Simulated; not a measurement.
# Simulated STM of Cu(100)-(2x1) missing row

What would an STM show on Cu(100)-(2x1) missing row at several biases?

Main program and level: unnamed code; plane-wave DFT, LDA, built-in PAW, in the first sound run; inputs show where later runs differ.

### 1. Starting point

The cell holds 7 atoms: 7 Cu. Its edges and angles: a = 5.105 Å, b = 2.553 Å, c = 22.415 Å, α = 90.0°, β = 90.0°, γ = 90.0°. Vacuum lies along c.

Coordinates:

```cif
data_structure
_symmetry_space_group_name_H-M 'P 1'
_symmetry_Int_Tables_number 1
_cell_length_a 5.1053
_cell_length_b 2.5527
_cell_length_c 22.4150
_cell_angle_alpha 90.000
_cell_angle_beta 90.000
_cell_angle_gamma 90.000
_cell_volume 292.11
loop_
_atom_site_label
_atom_site_type_symbol
_atom_site_fract_x
_atom_site_fract_y
_atom_site_fract_z
_atom_site_occupancy
Cu1 Cu 0.25000 0.50000 0.37921 1
Cu2 Cu 0.75000 0.50000 0.37921 1
Cu3 Cu 0.00000 0.00000 0.45974 1
Cu4 Cu 0.50000 0.00000 0.45974 1
Cu5 Cu 0.25000 0.50000 0.54026 1
Cu6 Cu 0.75000 0.50000 0.54026 1
Cu7 Cu 0.00000 0.00000 0.62079 1
```

### 2. Relaxation

The structure is relaxed first, because levels and dipoles at a surface follow the positions of the outer atoms.

File input.yaml:

```yaml
crystal:
  lattice:
    - [5.1053109602, 0.0, 0.0]
    - [0.0, 2.5526554801, 0.0]
    - [0.0, 0.0, 22.415]
  atoms:
    - { symbol: Cu, position: [0.25, 0.5, 0.3792103502] }
    - { symbol: Cu, position: [0.75, 0.5, 0.3792103502] }
    - { symbol: Cu, position: [0.0, 0.0, 0.4597367834] }
    - { symbol: Cu, position: [0.5, 0.0, 0.4597367834] }
    - { symbol: Cu, position: [0.25, 0.5, 0.5402632166] }
    - { symbol: Cu, position: [0.75, 0.5, 0.5402632166] }
    - { symbol: Cu, position: [0.0, 0.0, 0.6207896498] }
kpoints:
  mp_grid: { grid: [6, 11, 1] }
hamiltonian:
  xc: lda
scf:
  occupations: { method: fermi_dirac, width: 0.1 }
  convergence: { dr2_threshold: 1.0e-08 }
efield:
  axis: 3
  dipole_correction: true
  ramp_position: 0.97
  ramp_width: 0.06
relax:
  f_tol: 0.015
  max_steps: 90
  constraints: [{ sites: [0, 1, 2, 3] }]
output:
  write_potential: true
  write_density: true
  volumetric_format: npy
```

The run is started by

```sh
dft run input.yaml --threads 4 --pin off --max-ram 6144MiB --backend cpu --events-out ev --progress --plain --runs-dir out
```

Numbers of over 12 decimals in the logs are rounded to 6 here.

What it wrote:

```text
Engine: dft, aarch64-unknown-linux-gnu
Pseudopotentials: kind: paw
Pseudopotential: Cu, paw, valence charge 19, recommended cutoff 420 eV (normal), Cu.paw
Functional definition: SPW92
  exchange = slater_x
  correlation = pw_c
Crystal: 7 atoms, lattice volume = 292.115 Å³
Basis set: ecut = 420 eV, 5763 PW (Γ)
Bands: 80, of which v1, the nominal top of the filled ones, is band 67 counted from 1 (66 counted from 0)
Symmetry: 4 space group operations
Space group: Pmm2 (ITA 25), of the structure as read, at distance tolerance 6.6e-5 Å
k-points: 24 of 66
Non-local potential: Cu, projectors of the file, l = 0: 3, l = 1: 2, l = 2: 3, l = 3: 1
PAW form: soft (Blöchl's): semilocal exchange-correlation on the pseudo side does not see the compensation charge
PAW frozen core: Cu, regenerated for the run's functional, and the local potential with it (the file was generated under x = pbe(κ = 0.804, μ = 0.219515), c = pbe(β = 0.066725))
PAW one-centre angular grid: Cu, 590 points (default); XC on 64 Gauss nodes
Initial density: superposition of atomic densities (neutral atoms: chi_scale 0, normalization atom), corrected by the library's trained network
Initial wavefunctions: pseudopotential atomic-orbital guess
Functional: x = slater, c = lda
SCF iter   1: F=—  HF=-45886.115671 eV  |F-HF|=—  |Δ(HF+E_count)|=         —  Δρ=1.17e-2  dr2=2.28e-1  ethr=1.77e-3  p=0.026 e·Å  D=1.63e-2 V/Å  ΔV_dip=-0.37 eV  dr2_dipole=9.00e-3  V_vac-E_F(+/−)=4.51/4.88 eV  ⟨swp⟩=8.4  Hψ=8523  notcnv=0  defer=34
efield: sawtooth ramp at fractional position 0.9700 (set: `efield.ramp_position`, or a place that a band, a saddle search or an elastic batch's reference lends), width 0.0600; the density the first Hamiltonian is built on has a dipole p = 0.026 e·Å; the dipole correction subtracts the counter field D = 1.63e-2 V/Å, which shifts the + side's vacuum level by -0.37 eV against the − side's; the planar-averaged density in the ramp window peaks in size at 5.1e-5 e/Å³
preconditioner: auto → LDOS  [metal: Δε(μ)=0.031 eV  Ē_g=7.581 eV  σ=0.100 eV  W_gap=0.08  n_scr=46 (ndim 8)  ℏωp=19.1 eV  f_vac=0.651  D(μ)=2.24/eV (n_scr^D=8)  β→1.0]
SCF iter   2: F=—  HF=-45886.478783 eV  |F-HF|=—  |Δ(HF+E_count)|=   3.63e-1  Δρ=3.12e-2  dr2=1.54e0  ethr=1.71e-4  p=0.019 e·Å  D=1.15e-2 V/Å  ΔV_dip=-0.26 eV  dr2_dipole=1.49e-4  V_vac-E_F(+/−)=4.76/5.02 eV  ⟨swp⟩=3.0  Hψ=4944  notcnv=0  defer=100
SCF iter   3: F=—  HF=-45886.075904 eV  |F-HF|=—  |Δ(HF+E_count)|=   4.03e-1  Δρ=3.88e-3  dr2=2.91e-2  ethr=1.71e-4  p=0.017 e·Å  D=1.04e-2 V/Å  ΔV_dip=-0.23 eV  dr2_dipole=6.15e-4  V_vac-E_F(+/−)=4.61/4.85 eV  ⟨swp⟩=2.7  Hψ=3961  notcnv=0  defer=103
SCF iter   4: F=—  HF=-45886.069135 eV  |F-HF|=—  |Δ(HF+E_count)|=   6.77e-3  Δρ=7.48e-4  dr2=1.04e-3  ethr=2.19e-5  p=0.018 e·Å  D=1.15e-2 V/Å  ΔV_dip=-0.26 eV  dr2_dipole=5.39e-7  V_vac-E_F(+/−)=4.59/4.84 eV  ⟨swp⟩=2.1  Hψ=2961  notcnv=0  defer=103
SCF iter   5: F=—  HF=-45886.069156 eV  |F-HF|=—  |Δ(HF+E_count)|=   2.14e-5  Δρ=7.48e-4  dr2=9.76e-4  ethr=7.80e-7  p=0.019 e·Å  D=1.17e-2 V/Å  ΔV_dip=-0.26 eV  dr2_dipole=5.43e-9  V_vac-E_F(+/−)=4.59/4.85 eV  ⟨swp⟩=2.2  Hψ=3558  notcnv=0  defer=103
SCF iter   6: F=—  HF=-45886.068983 eV  |F-HF|=—  |Δ(HF+E_count)|=   1.73e-4  Δρ=2.09e-4  dr2=8.16e-5  ethr=7.34e-7  p=0.019 e·Å  D=1.15e-2 V/Å  ΔV_dip=-0.26 eV  dr2_dipole=5.00e-7  V_vac-E_F(+/−)=4.59/4.85 eV  ⟨swp⟩=2.0  Hψ=2709  notcnv=0  defer=103
SCF iter   7: F=—  HF=-45886.068965 eV  |F-HF|=—  |Δ(HF+E_count)|=   1.73e-5  Δρ=6.64e-5  dr2=8.40e-6  ethr=6.13e-8  p=0.019 e·Å  D=1.15e-2 V/Å  ΔV_dip=-0.26 eV  dr2_dipole=2.77e-8  V_vac-E_F(+/−)=4.59/4.85 eV  ⟨swp⟩=3.2  Hψ=3350  notcnv=0  defer=103
SCF iter   8: F=—  HF=-45886.069008 eV  |F-HF|=—  |Δ(HF+E_count)|=   4.28e-5  Δρ=1.19e-5  dr2=3.89e-7  ethr=6.31e-9  p=0.019 e·Å  D=1.15e-2 V/Å  ΔV_dip=-0.26 eV  dr2_dipole=1.66e-9  V_vac-E_F(+/−)=4.59/4.85 eV  ⟨swp⟩=2.0  Hψ=2748  notcnv=0  defer=103
SCF iter   9: F=—  HF=-45886.069009 eV  |F-HF|=—  |Δ(HF+E_count)|=   3.75e-7  Δρ=4.90e-6  dr2=4.88e-8  ethr=2.93e-10  p=0.019 e·Å  D=1.15e-2 V/Å  ΔV_dip=-0.26 eV  dr2_dipole=5.03e-10  V_vac-E_F(+/−)=4.59/4.85 eV  ⟨swp⟩=2.1  Hψ=2784  notcnv=0  defer=103
SCF iter  10: F=—  HF=-45886.069009 eV  |F-HF|=—  |Δ(HF+E_count)|=   2.75e-7  Δρ=5.32e-6  dr2=5.61e-8  ethr=7.52e-12  p=0.019 e·Å  D=1.15e-2 V/Å  ΔV_dip=-0.26 eV  dr2_dipole=1.67e-9  V_vac-E_F(+/−)=4.59/4.85 eV  ⟨swp⟩=10.0  Hψ=13351  notcnv=0
SCF iter  11: F=-45886.069009 eV  HF=-45886.069009 eV  |F-HF|=3.31e-8  |Δ(HF+E_count)|=   2.88e-8  Δρ=1.44e-6  dr2=5.32e-9  ethr=7.52e-12  p=0.019 e·Å  D=1.15e-2 V/Å  ΔV_dip=-0.26 eV  dr2_dipole=3.30e-10  V_vac-E_F(+/−)=4.59/4.85 eV  ⟨swp⟩=7.2  Hψ=12881  notcnv=0
SCF 1 converged in 11 iterations: F = -45886.069009 eV  dr2 = 5.32e-9
  greatest PAW one-centre occupation: 1.000 electrons in one spin orbital (limit 2), on the Cu atom at site 6 (counted from 0), in its partial waves of l = 0
relax step   1: F+E_penalty+E_count = -45886.06900896 eV  Δ(F+E_penalty+E_count) = +0.000e0 eV  max|allowed force component| = 1.214e0 eV/Å  Δτ_max = 0.0000 Å  (11 SCF iters, accepted)
Initial density: handed on by an earlier stage of this run
Initial wavefunctions: those handed on with the density
iter 1 solved again at ethr=2.49e-4 eV; its pass at ethr=3.10e-3 eV (dr2=3.31e-1 eV) is discarded
SCF iter   1: F=—  HF=-45886.306117 eV  |F-HF|=—  |Δ(HF+E_count)|=         —  Δρ=1.28e-2  dr2=3.38e-1  ethr=2.49e-4  p=0.019 e·Å  D=1.15e-2 V/Å  ΔV_dip=-0.26 eV  dr2_dipole=1.42e-2  V_vac-E_F(+/−)=4.56/4.82 eV  ⟨swp⟩=1.2  Hψ=7164  notcnv=0  defer=80
efield: sawtooth ramp at fractional position 0.9700 (set: `efield.ramp_position`, or a place that a band, a saddle search or an elastic batch's reference lends), width 0.0600; the density the first Hamiltonian is built on has a dipole p = 0.019 e·Å; the dipole correction subtracts the counter field D = 1.15e-2 V/Å, which shifts the + side's vacuum level by -0.26 eV against the − side's; the planar-averaged density in the ramp window peaks in size at 2.1e-5 e/Å³
preconditioner: auto → LDOS  [metal: Δε(μ)=0.029 eV  Ē_g=7.765 eV  σ=0.100 eV  W_gap=0.07  n_scr=46 (ndim 8)  ℏωp=19.1 eV  f_vac=0.656  D(μ)=2.33/eV (n_scr^D=8)  β→1.0]
SCF iter   2: F=—  HF=-45886.388457 eV  |F-HF|=—  |Δ(HF+E_count)|=   8.23e-2  Δρ=1.92e-2  dr2=6.51e-1  ethr=2.49e-4  p=-0.003 e·Å  D=-1.84e-3 V/Å  ΔV_dip=0.04 eV  dr2_dipole=2.46e-2  V_vac-E_F(+/−)=4.87/4.83 eV  ⟨swp⟩=2.9  Hψ=3936  notcnv=0  defer=80  recentre
[...]
SCF iter  12: F=-45886.326137 eV  HF=-45886.326137 eV  |F-HF|=6.05e-8  |Δ(HF+E_count)|=   1.38e-7  Δρ=1.82e-6  dr2=6.93e-9  ethr=7.52e-12  p=0.014 e·Å  D=8.40e-3 V/Å  ΔV_dip=-0.19 eV  dr2_dipole=1.91e-12  V_vac-E_F(+/−)=4.67/4.86 eV  ⟨swp⟩=9.6  Hψ=13126  notcnv=0
SCF 3 converged in 12 iterations: F = -45886.326137 eV  dr2 = 6.93e-9
relax step   3: F+E_penalty+E_count = -45886.32613669 eV  Δ(F+E_penalty+E_count) = -8.961e-2 eV  max|allowed force component| = 1.337e-1 eV/Å  Δτ_max = 0.1957 Å  (12 SCF iters, accepted)
[...]
relax step   4: F+E_penalty+E_count = -45886.33143503 eV  Δ(F+E_penalty+E_count) = -5.298e-3 eV  max|allowed force component| = 1.003e-1 eV/Å  Δτ_max = 0.0770 Å  (12 SCF iters, accepted)
SCF iter   1: F=—  HF=-45886.334603 eV  |F-HF|=—  |Δ(HF+E_count)|=         —  Δρ=1.46e-3  dr2=3.49e-3  ethr=4.04e-5  p=0.012 e·Å  D=7.49e-3 V/Å  ΔV_dip=-0.17 eV  dr2_dipole=1.77e-7  V_vac-E_F(+/−)=4.70/4.87 eV  ⟨swp⟩=3.1  Hψ=3708  notcnv=0  defer=115
efield: sawtooth ramp at fractional position 0.9700 (set: `efield.ramp_position`, or a place that a band, a saddle search or an elastic batch's reference lends), width 0.0600; the density the first Hamiltonian is built on has a dipole p = 0.012 e·Å; the dipole correction subtracts the counter field D = 7.49e-3 V/Å, which shifts the + side's vacuum level by -0.17 eV against the − side's; the planar-averaged density in the ramp window peaks in size at 1.1e-5 e/Å³
preconditioner: auto → LDOS  [metal: Δε(μ)=0.137 eV  Ē_g=7.990 eV  σ=0.100 eV  W_gap=0.30  n_scr=46 (ndim 8)  ℏωp=19.1 eV  f_vac=0.665  D(μ)=2.27/eV (n_scr^D=8)  β→1.0]
SCF iter   2: F=—  HF=-45886.333990 eV  |F-HF|=—  |Δ(HF+E_count)|=   6.13e-4  Δρ=1.62e-3  dr2=4.87e-3  ethr=2.63e-6  p=0.014 e·Å  D=8.96e-3 V/Å  ΔV_dip=-0.20 eV  dr2_dipole=8.77e-5  V_vac-E_F(+/−)=4.67/4.87 eV  ⟨swp⟩=2.5  Hψ=3885  notcnv=0  defer=110
SCF iter   3: F=—  HF=-45886.334053 eV  |F-HF|=—  |Δ(HF+E_count)|=   6.33e-5  Δρ=1.70e-3  dr2=4.99e-3  ethr=2.63e-6  p=0.012 e·Å  D=7.29e-3 V/Å  ΔV_dip=-0.16 eV  dr2_dipole=3.27e-5  V_vac-E_F(+/−)=4.70/4.87 eV  ⟨swp⟩=2.7  Hψ=3550  notcnv=0  defer=110
SCF iter   4: F=—  HF=-45886.333214 eV  |F-HF|=—  |Δ(HF+E_count)|=   8.39e-4  Δρ=7.04e-4  dr2=8.54e-4  ethr=2.63e-6  p=0.012 e·Å  D=7.43e-3 V/Å  ΔV_dip=-0.17 eV  dr2_dipole=3.55e-7  V_vac-E_F(+/−)=4.70/4.87 eV  ⟨swp⟩=2.0  Hψ=2549  notcnv=0  defer=110
SCF iter   5: F=—  HF=-45886.333031 eV  |F-HF|=—  |Δ(HF+E_count)|=   1.83e-4  Δρ=1.87e-4  dr2=6.05e-5  ethr=6.42e-7  p=0.012 e·Å  D=7.71e-3 V/Å  ΔV_dip=-0.17 eV  dr2_dipole=2.63e-7  V_vac-E_F(+/−)=4.69/4.87 eV  ⟨swp⟩=2.0  Hψ=2851  notcnv=0  defer=110
SCF iter   6: F=—  HF=-45886.333032 eV  |F-HF|=—  |Δ(HF+E_count)|=   1.10e-6  Δρ=2.94e-5  dr2=2.02e-6  ethr=4.55e-8  p=0.013 e·Å  D=7.77e-3 V/Å  ΔV_dip=-0.17 eV  dr2_dipole=3.79e-8  V_vac-E_F(+/−)=4.69/4.87 eV  ⟨swp⟩=2.0  Hψ=3277  notcnv=0  defer=110
SCF iter   7: F=—  HF=-45886.333109 eV  |F-HF|=—  |Δ(HF+E_count)|=   7.63e-5  Δρ=1.12e-5  dr2=2.43e-7  ethr=1.52e-9  p=0.013 e·Å  D=7.80e-3 V/Å  ΔV_dip=-0.17 eV  dr2_dipole=7.71e-9  V_vac-E_F(+/−)=4.69/4.87 eV  ⟨swp⟩=2.6  Hψ=3390  notcnv=0  defer=110
SCF iter   8: F=—  HF=-45886.333109 eV  |F-HF|=—  |Δ(HF+E_count)|=   6.36e-7  Δρ=6.55e-6  dr2=9.14e-8  ethr=1.83e-10  p=0.013 e·Å  D=7.81e-3 V/Å  ΔV_dip=-0.18 eV  dr2_dipole=6.32e-9  V_vac-E_F(+/−)=4.69/4.87 eV  ⟨swp⟩=2.0  Hψ=2724  notcnv=0  defer=110
SCF iter   9: F=—  HF=-45886.333110 eV  |F-HF|=—  |Δ(HF+E_count)|=   2.19e-7  Δρ=1.98e-6  dr2=1.31e-8  ethr=6.87e-11  p=0.013 e·Å  D=7.81e-3 V/Å  ΔV_dip=-0.18 eV  dr2_dipole=2.34e-9  V_vac-E_F(+/−)=4.69/4.87 eV  ⟨swp⟩=2.0  Hψ=2467  notcnv=0  defer=110
SCF iter  10: F=-45886.333110 eV  HF=-45886.333110 eV  |F-HF|=2.32e-9  |Δ(HF+E_count)|=   1.91e-8  Δρ=1.03e-6  dr2=1.78e-9  ethr=7.52e-12  p=0.013 e·Å  D=7.82e-3 V/Å  ΔV_dip=-0.18 eV  dr2_dipole=5.68e-11  V_vac-E_F(+/−)=4.69/4.87 eV  ⟨swp⟩=9.0  Hψ=12692  notcnv=0
SCF 5 converged in 10 iterations: F = -45886.333110 eV  dr2 = 1.78e-9
relax step   5: F+E_penalty+E_count = -45886.33310965 eV  Δ(F+E_penalty+E_count) = -1.675e-3 eV  max|allowed force component| = 2.829e-3 eV/Å  Δτ_max = 0.0216 Å  (10 SCF iters, accepted)
NSCF: frozen V_eff on 24 k-points
the band table was solved once a step of the walk had ended and its energy, with any forces and stress, was formed, with the checks that follow a solve (9637 applications of the Hamiltonian). They found nothing against the state; the energy, forces and stress were not computed again (output.eigenvalues in the input reference)
WARN: The output density's exchange-correlation potential varies sharply where the density is thin. Do not read a vacuum level from v_tot or v_xc, or from such a field of the output density. On a cell that repeats whose density bears no net charge and no dipole along the vacuum's axis use v_es (v_loc + v_h of the components); under efield.dipole_correction with no amplitude use v_es + v_field, which holds any externa [...]
SCF converged after 10 iterations
Free energy (F): -45886.333110 eV
Harris-Foulkes:  -45886.333110 eV  (|F-HF|=2.32e-9)
Internal energy: -45886.259495 eV  (E = F + TS)
E sigma→0 (E₀):  -45886.296302 eV
Entropy (-TS):   -0.073615 eV (-10.516 meV/atom)
Fermi energy:    1.224165 eV
Dipole field:    D = 0.007825 V/Å  (p = 0.012633 e·Å, saw-weighted, corrected)
Work function:   Φ+ = 4.6898 eV   Φ− = 4.8652 eV
Levels:          The Fermi level and band energies are counted from a zero that moves with the ramp; work functions are not
--- Per-component energies (eV) ---
  E_band       = -4530.920120
  E_kinetic    = 2103.793170
  E_local      = -273375.802121  (includes V_loc(G=0)·N_el)
  E_nonlocal   = 2771.514572
  E_hartree    = 133978.167890
  E_xc         = -618.615207
  E_vxc        = -802.242675  (∫ρ·V_xc dr)
  E_paw        = -11163.963019  (= ΣΔE_a)
  E_vpaw       = -3185.022961  (= ΣTr[D̂ρ^β])
  E_aug_tail   = 0.001449  (compensation charges beyond the density's cutoff)
  E_efield     = 0.000049  (sawtooth field / dipole correction)
  E_vefield    = 0.501319  (∫n·V_field dr)
  E_ewald      = 100415.496101
  E_core_change = 3.147621  (= ΣΔE_core)
  E_smearing   = -0.073615  (= −TS)
  E_closure    = 0.000000  (closes the sum)
  Σ components = -45886.333110   (vs F -45886.333110, Δ=0.00e0)
--- Forces (eV/Å), atoms counted from 1 ---
  atom   1  Cu    -0.04600634     0.00000000     0.68326848
  atom   2  Cu     0.04600634     0.00000000     0.68326848
  atom   3  Cu     0.00000000     0.00000000    -0.63059968
  atom   4  Cu     0.00000000     0.00000000    -0.73119011
  atom   5  Cu    -0.00159609     0.00000000    -0.00282917
  atom   6  Cu     0.00159609     0.00000000    -0.00282917
  atom   7  Cu     0.00000000     0.00000000     0.00083994
  max |Σ_I F_I| component: 7.12e-5 eV/Å
--- Band table (eV; the first three rows and the last of 24) ---
  k-point 0: bands = [... 63 lower, -0.2317, -0.1283, -0.1246, 0.9263, 0.9818, 1.1741, 1.4801, 2.7290, ... 9 higher]
  k-point 1: bands = [... 63 lower, -0.2347, -0.1680, -0.1621, 1.1350, 1.2235, 1.5671, 1.8336, 2.9912, ... 9 higher]
  k-point 2: bands = [... 63 lower, -0.2506, -0.1696, 0.2375, 1.5941, 1.6781, 2.4333, 2.7517, 3.6466, ... 9 higher]
  k-point 23: bands = [... 63 lower, 1.0765, 1.2152, 2.4134, 2.8949, 2.9506, 3.1532, 3.9440, 5.5024, ... 9 higher]
--- Relaxed structure (5 steps of the walk, 5 accepted, 0 SCFs on fresh bases) ---
  F+E_penalty+E_count = -45886.33310965 eV   max|allowed force component| = 2.829e-3 eV/Å
  atoms:
    - { symbol: Cu, position: [0.25, 0.5, 0.379210] }
    - { symbol: Cu, position: [0.75, 0.5, 0.379210] }
    - { symbol: Cu, position: [0.0, 0.0, 0.4597367834] }
    - { symbol: Cu, position: [0.5, 0.0, 0.4597367834] }
    - { symbol: Cu, position: [0.259653, 0.5, 0.534951] }
    - { symbol: Cu, position: [0.740347, 0.5, 0.534951] }
    - { symbol: Cu, position: [0.0, 0.0, 0.601811] }
```

It took 91 s on 4 threads of Arm Neoverse V1, shared host; peak memory 0.94 GiB.

Step by step:

| step | energy less that of the first step (eV) | largest force component (eV/Å) |
| --- | --- | --- |
| 1 | 0.0000 | 1.2135 |
| 2 | -0.1675 | 0.7830 |
| 3 | -0.2571 | 0.1337 |
| 4 | -0.2624 | 0.1003 |
| 5 | -0.2641 | 0.0028 |

Forces are held to the 4 operations that the run works with; a distortion that breaks them can't arise in this run.

The atoms that moved most (Å):

| atom | dx | dy | dz | length |
| --- | --- | --- | --- | --- |
| Cu7 | 0.000 | 0.000 | -0.425 | 0.425 |
| Cu5 | 0.049 | 0.000 | -0.119 | 0.129 |
| Cu6 | -0.049 | 0.000 | -0.119 | 0.129 |

Numbers from this step:

```yaml
energy_at_zero_smearing: -45886.2963 eV
work_function_upper_face: 4.690 eV
work_function_lower_face: 4.865 eV
dipole_along_the_normal: 0.01263 e·Å
step_between_the_vacuum_levels: -0.1754 eV
```

The relaxation took 5 steps and lowered the energy by 0.26 eV; the largest force on the free atoms ends at 0.0028 eV/Å.

The work function of the upper face is 4.69 eV.

[end of part 1 of 3]

[Logs are printed without paths, hosts, clocks, repeated set-up lines and the standing remarks that a program may print on its own settings, such as how far it seeks lower states.]

[Hosts, paths, dates, database ids (printed as entryN), source tags and the programs' standing remarks are cut or masked in the printed files.]
